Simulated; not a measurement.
Records of electronic-structure calculations.

**The 1T-SnS2 bilayer (AA) between two gates**

The cell holds 6 atoms: 4 S and 2 Sn. Its edges and angles: a = 3.667 Å, b = 3.667 Å, c = 45.378 Å, α = 90.0°, β = 90.0°, γ = 120.0°. Regions: layer 1: 1T-SnS2, 3 atoms (2 S and 1 Sn); layer 2: 1T-SnS2, 3 atoms (2 S and 1 Sn). Vacuum lies along c.

```xyz
6
Lattice="3.6673 0.0000 0.0000 -1.8336 3.1759 0.0000 0.0000 0.0000 45.3779" Properties=species:S:1:pos:R:3
S     1.8336    1.0586   18.3000
Sn    0.0000    0.0000   19.7825
S     0.0000    2.1173   21.2626
S     1.8336    1.0586   24.1153
Sn    0.0000    0.0000   25.5954
S     0.0000    2.1173   27.0779
```

```
method                                      : plane-wave DFT, PBE-D3(BJ), built-in PAW (and 1 further level or step)
program                                     : unnamed code
settings of one run                         : cutoff 420 eV, 48×48×1 k-mesh, Fermi-Dirac occupations, smearing width 0.02585 eV, 2 layers, stack 1T-SnS2 bilayer (AA), gates two, alike, added electrons 0, PAW set soft 2, distance from the layer to a gate 5 Å
cost                                        : 12 runs, 40 min in all on 4 threads of Arm Neoverse V1, shared host (the runs of this entry)
notes                                       : The program’s warnings: xc potential rough in thin density. Spin-orbit coupling is left out, which matters for the bands of elements this heavy.
gap with uncharged gates                    : 1.52 eV
gate voltage at 10×10¹³ holes per cm²       : -4.50 V
gate voltage at 10×10¹³ electrons per cm²   : +4.49 V
total capacitance near 8×10¹³ holes per cm² : 4.25 µF/cm²
```

Putting 10×10¹³ holes per cm² on the layer takes -4.50 V on the gates; how far the Fermi level moves against the bands is taken for single layers without spin and with an even electron count alone. Between the first holes and the first electrons the voltage runs over 2.19 V: the drop across the plates for that charge, plus the way of the Fermi level through the region of the 1.52 eV gap. The zero of the voltage lies where the smearing puts the uncharged Fermi level.

[Logs are printed without paths, hosts, clocks, repeated set-up lines and the standing remarks that a program may print on its own settings, such as how far it seeks lower states.]

[Hosts, paths, dates, database ids (printed as entryN), source tags and the programs' standing remarks are cut or masked in the printed files.]

[Maps of the electrostatic potential energy from the program leave out the sawtooth potential of an applied field or a dipole correction, so their vacuum need not be flat; planar profiles and work functions include it.]
